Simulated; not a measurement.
# What other settings do to the phonons of TiPbSe3 (built on the sites of a database entry of HfPbO3)

Wanted: the effect of changed and faulty phonon settings on TiPbSe3 (built on the sites of a database entry of HfPbO3).

Program: an electronic-structure code. Level of theory: DFT PBEsol, scalar-relativistic, plane waves, PAW. Results are calculated unless marked as measured.

This is a report of a sequence of runs, with most program output left out.

The structure was built from a prototype and need not be the compound's stable phase.

## (1) The starting structure

It takes space group Pm-3m (No. 221, cubic). The conventional cell has a = 4.932 Å, b = 4.932 Å, c = 4.932 Å, α = 90.00°, β = 90.00°, γ = 90.00°. Ti has 6 Se at 2.47 Å nearest. Pb has 12 Se at 3.49 Å nearest. Se has 2 Ti at 2.47 Å and 4 Pb at 3.49 Å nearest. Farther neighbours and most contacts between anions are not listed.

## (2) Zone-centre response

The cell comes from relaxations at this level that are not shown. The zone centre comes first: it holds the modes that light can see, as far as symmetry allows. No field response is asked, since the mesh shows no gap.

The input, input.yaml:

```yaml
crystal:
  lattice:
    - [4.9321777088, 0.0, 0.0]
    - [0.0, 4.9321777088, 0.0]
    - [0.0, 0.0, 4.9321777088]
  atoms:
    - { symbol: Ti, position: [0.5, 0.5, 0.5] }
    - { symbol: Pb, position: [0.0, 0.0, 0.0] }
    - { symbol: Se, position: [0.0, 0.5, 0.5] }
    - { symbol: Se, position: [0.5, 0.0, 0.5] }
    - { symbol: Se, position: [0.5, 0.5, 0.0] }
kpoints:
  mp_grid: { grid: [8, 8, 8] }
hamiltonian:
  xc: pbesol
scf:
  occupations: { method: methfessel_paxton, width: 0.2 }
output:
  eigenvalues: true
phonons:
  method: dfpt
```

Run with:

```sh
dft run input.yaml --threads 8 --pin off --max-ram 14336MiB --backend cpu --events-out ev --progress --plain --runs-dir out
```

It took 44 s on 8 threads of Arm Neoverse V2, shared host; peak memory 2.5 GiB.

Numbers from this step:

```
volume per atom                                         : 24.00 Å³
gap on the k-mesh                                       : 0 eV
sum-rule residual before enforcement                    : 5.42e-5 eV/Å²
point group                                             : m-3m
highest optical mode at the zone centre (no LO-TO term) : 251.7 cm⁻¹
lowest optical zone-centre mode                         : -81.87 cm⁻¹
```

Patterns of degenerate modes are one choice out of their space. The modes at Γ (shares of kinetic energy by element, %) (negative means imaginary):

| mode | frequency (cm⁻¹) | symmetry | Ti % | Pb % | Se % |
| --- | --- | --- | --- | --- | --- |
| 1 | -81.9 | T1u | 3 | 39 | 57 |
| 2 | -81.9 | T1u | 3 | 39 | 57 |
| 3 | -81.9 | T1u | 3 | 39 | 57 |
| 4 | -63.8 | T2u | 0 | 0 | 100 |
| 5 | -63.8 | T2u | 0 | 0 | 100 |
| 6 | -63.8 | T2u | 0 | 0 | 100 |
| 7 | -41.5 | T1u | 55 | 18 | 26 |
| 8 | -41.5 | T1u | 55 | 18 | 26 |
| 9 | -41.5 | T1u | 55 | 18 | 26 |
| 10 | 0.0 | acoustic | 10 | 42 | 48 |
| 11 | 0.0 | acoustic | 10 | 42 | 48 |
| 12 | 0.0 | acoustic | 10 | 42 | 48 |
| 13 | 251.7 | T1u | 32 | 0 | 68 |
| 14 | 251.7 | T1u | 32 | 0 | 68 |
| 15 | 251.7 | T1u | 32 | 0 | 68 |

Displacements in mode 1 (-81.9 cm⁻¹), the largest set to 1:
```
Ti1  0.00 -0.22  0.45
Pb2  0.00 -0.36  0.73
Se3  0.00  0.49 -1.00
Se4  0.00  0.09 -1.00
Se5  0.00  0.49 -0.19
```

Displacements in mode 14 (251.7 cm⁻¹), the largest set to 1:
```
Ti1  0.01  0.22 -0.91
Pb2  0.00  0.00  0.00
Se3 -0.01  0.05 -0.22
Se4  0.00 -0.24 -0.22
Se5  0.00  0.05  1.00
```

Before it was imposed, the acoustic sum rule was missed by 5.4e-5 eV/Å². Small misses are needed for a sound result but don't prove that mesh and cutoff are converged. The lowest optical mode is imaginary, 81.9i cm⁻¹, so the energy falls along it.

## (3) Phonons on a q mesh

Stability and thermal properties need the whole zone. Linear response on a 2×2×2 q mesh gives force constants as far as a supercell of that size would.

Changes to input.yaml since step 2:

```diff
@@ -21 +21,8 @@
   method: dfpt
+  qmesh: [2, 2, 2]
+  temperatures: { t_max: 1000, t_step: 50 }
+  qpath:
+    path:
+      - [[0.0, 0.0, 0.0], [0.0, 0.5, 0.0], [0.5, 0.5, 0.0], [0.0, 0.0, 0.0], [0.5, 0.5, 0.5], [0.0, 0.5, 0.0]]
+      - [[0.5, 0.5, 0.5], [0.5, 0.5, 0.0]]
+    npoints: 10
```

Wall time 3.3 min (8 threads); peak memory 2.1 GiB; 25 min of CPU time.

This step gave:

```
sum-rule residual before enforcement                    : 4.96e-5 eV/Å²
lowest frequency on the path                            : -122.1 cm⁻¹
highest frequency on the path or at a solved wavevector : 277.6 cm⁻¹
lowest mode on the q mesh (acoustic modes at Γ apart)   : -122.1 cm⁻¹
```

Frequencies (cm⁻¹) solved at each irreducible wavevector; negative means imaginary. Frequencies by wavevector, by row:

| q in reciprocal lattice units | star | mode 1 | mode 2 | mode 3 | mode 4 | mode 13 | mode 14 | mode 15 |
| --- | --- | --- | --- | --- | --- | --- | --- | --- |
| 0 0 0 | 1 | -81.9 | -81.9 | -81.9 | -63.8 | 251.7 | 251.7 | 251.7 |
| 0 0 -0.5 | 3 | -58.8 | -58.8 | -57.8 | -57.8 | 238.5 | 249.3 | 249.3 |
| 0 -0.5 -0.5 | 3 | -122.1 | -69.2 | -69.2 | -59.8 | 217.8 | 248.1 | 255 |
| -0.5 -0.5 -0.5 | 1 | -118.1 | -118.1 | -118.1 | -55.8 | 219.3 | 219.3 | 270.3 |

Symmetry leaves 4 wavevectors to solve. The lowest mode among them, the acoustic zeros apart, lies at q = (0, -0.5, -0.5) and is imaginary, 122.1i cm⁻¹, so the energy falls along it.

## (4) Test: a path without a q mesh

The change under test: a path without a q mesh. Against the base run the input also has a cap on SCF iterations.

input.yaml, the sections that differ from step 3:

```yaml
scf:
  occupations: { method: methfessel_paxton, width: 0.2 }
  max_iter: 50
phonons:
  method: dfpt
  qpath: { path: [[0, 0, 0], [0.5, 0, 0]], npoints: 10 }
# crystal, kpoints, hamiltonian, output: as in step 3
```

It took 0.02 s on 8 threads; peak memory 0.031 GiB.

The program refused the input before any cycle.

The program's message: “Error: invalid value for `phonons.qpath`: set with method: dfpt but no qmesh — the dispersion is interpolated from the force constants that qmesh's solves give; without qmesh the run has at most the z …”

The fault put into the input: a path without a q mesh.

## (5) Test: a typed displacement of 0.002 Å

The change under test: a typed displacement of 0.002 Å. A short step drowns in force noise and a long one picks up anharmonic terms. Against the base run the input also has finite displacements, to which this key belongs, in place of linear response, in the unit cell.

Changes to input.yaml since step 4:

```diff
@@ -17,3 +17,2 @@
   occupations: { method: methfessel_paxton, width: 0.2 }
-  max_iter: 50
 output:
@@ -21,3 +20,4 @@
 phonons:
-  method: dfpt
-  qpath: { path: [[0, 0, 0], [0.5, 0, 0]], npoints: 10 }
+  method: fd
+  supercell: [1, 1, 1]
+  amplitude: 0.002
```

It took 19 s on 8 threads; peak memory 0.99 GiB; 2.3 min of CPU time.

This step gave:

```
sum-rule residual before enforcement : 0.001197 eV/Å²
lowest optical zone-centre mode      : -81.86 cm⁻¹
```

Patterns of degenerate modes are one choice out of their space. The modes at Γ (shares of kinetic energy by element, %) (negative means imaginary):

(Unchanged from step 2.)

With finite displacements and a typed displacement of 0.002 Å in place of linear response, the modes at Γ move by less than 0.1 cm⁻¹.

## (6) What came out

* highest optical mode at the zone centre (no LO-TO term), base: 252 cm⁻¹
* lowest optical zone-centre mode, base: -81.9 cm⁻¹
* highest optical mode at the zone centre (no LO-TO term), a typed displacement of 0.002 Å: 252 cm⁻¹
* lowest optical zone-centre mode, a typed displacement of 0.002 Å: -81.9 cm⁻¹

**Reading.** With a path without a q mesh the run was refused at the start: a path without a q mesh. With finite displacements and a typed displacement of 0.002 Å in place of linear response, the modes at Γ move by less than 0.1 cm⁻¹. The base run itself has imaginary modes: it ran to its end, but the structure is not a minimum. With no gap, or one that is small against the smearing, the frequencies hang on the k mesh and the smearing, most of all near Kohn anomalies. Spin-orbit coupling is left out, which can matter for the heavy elements here. The starting cell was built on a prototype and not taken from a measurement, so the phase need not exist. These are harmonic frequencies at zero temperature: anharmonic shifts, linewidths and thermal expansion are left out.

[Logs are printed without paths, hosts, clocks, repeated set-up lines and the standing remarks that a program may print on its own settings, such as how far it seeks lower states.]

[Hosts, paths, dates, database ids (printed as entryN), source tags and the programs' standing remarks are cut or masked in the printed files.]
